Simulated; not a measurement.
```cif
data_znpt
_symmetry_space_group_name_H-M 'P 1'
_symmetry_Int_Tables_number 1
_cell_length_a 2.7731
_cell_length_b 2.7731
_cell_length_c 63.4814
_cell_angle_alpha 90.000
_cell_angle_beta 90.000
_cell_angle_gamma 120.000
_cell_volume 422.78
loop_
_atom_site_label
_atom_site_type_symbol
_atom_site_fract_x
_atom_site_fract_y
_atom_site_fract_z
_atom_site_occupancy
Pt1 Pt 0.00000 0.00000 0.11027 1
Pt2 Pt 0.33333 0.66667 0.14594 1
Pt3 Pt 0.66667 0.33333 0.18160 1
Pt4 Pt 0.00000 0.00000 0.21727 1
Pt5 Pt 0.33333 0.66667 0.25294 1
Pt6 Pt 0.66667 0.33333 0.28861 1
Pt7 Pt 0.00000 0.00000 0.32428 1
Pt8 Pt 0.33333 0.66667 0.35994 1
Pt9 Pt 0.66667 0.33333 0.39561 1
Pt10 Pt 0.00000 0.00000 0.43128 1
Pt11 Pt 0.33333 0.66667 0.46695 1
Zn12 Zn 0.33333 0.66667 0.52996 1
Zn13 Zn 0.66667 0.33333 0.56594 1
Zn14 Zn 0.33333 0.66667 0.60191 1
Zn15 Zn 0.66667 0.33333 0.63789 1
Zn16 Zn 0.33333 0.66667 0.67387 1
Zn17 Zn 0.66667 0.33333 0.70985 1
Zn18 Zn 0.33333 0.66667 0.74582 1
Zn19 Zn 0.66667 0.33333 0.78180 1
Zn20 Zn 0.33333 0.66667 0.81778 1
Zn21 Zn 0.66667 0.33333 0.85375 1
Zn22 Zn 0.33333 0.66667 0.88973 1
_calc_subject 'I(V) of Pt(111) / 4.0 Å vacuum / Zn(0001)'
_calc_method 'plane-wave DFT, LDA, PAW files; density and current solved under bias between two reservoirs (Landauer), atoms on ideal sites; PAW set soft_1 (and 1 further level or step)'
_calc_program 'unnamed code'
_calc_settings_of_one_run 'cutoff 420 eV, 8×8×1 k-mesh, Fermi-Dirac occupations, smearing width 0.1 eV, left face Pt(111), right face Zn(0001), gap 4 A, plane to plane, PAW set soft 1'
_calc_cost '2 runs, 32 min in all on 4 threads of Arm Neoverse V1, shared host (the runs of this entry)'
_calc_notes 'The program’s warnings: xc potential rough in thin density. On every other k-point the current differs by up to 3.9 % (at -0.8 V), a sign, though no proof, that the mesh serves. Spin-orbit coupling is left out, which matters for Pt.'
_calc_conductance_at_0_v '2.3e14 S/m²'
_calc_current_density_at_minus_1p6_v '-2.66e14 A/m²'
_calc_current_density_at_minus_0p8_v '-1.44e14 A/m²'
_calc_current_density_at_0p8_v '2.26e14 A/m²'
_calc_current_density_at_1p6_v '4.76e14 A/m²'
_calc_voltage_drop_at_1p6_v '1.33 V'
```

[Logs are printed without paths, hosts, clocks, repeated set-up lines and the standing remarks that a program may print on its own settings, such as how far it seeks lower states.]

[Hosts, paths, dates, database ids (printed as entryN), source tags and the programs' standing remarks are cut or masked in the printed files.]
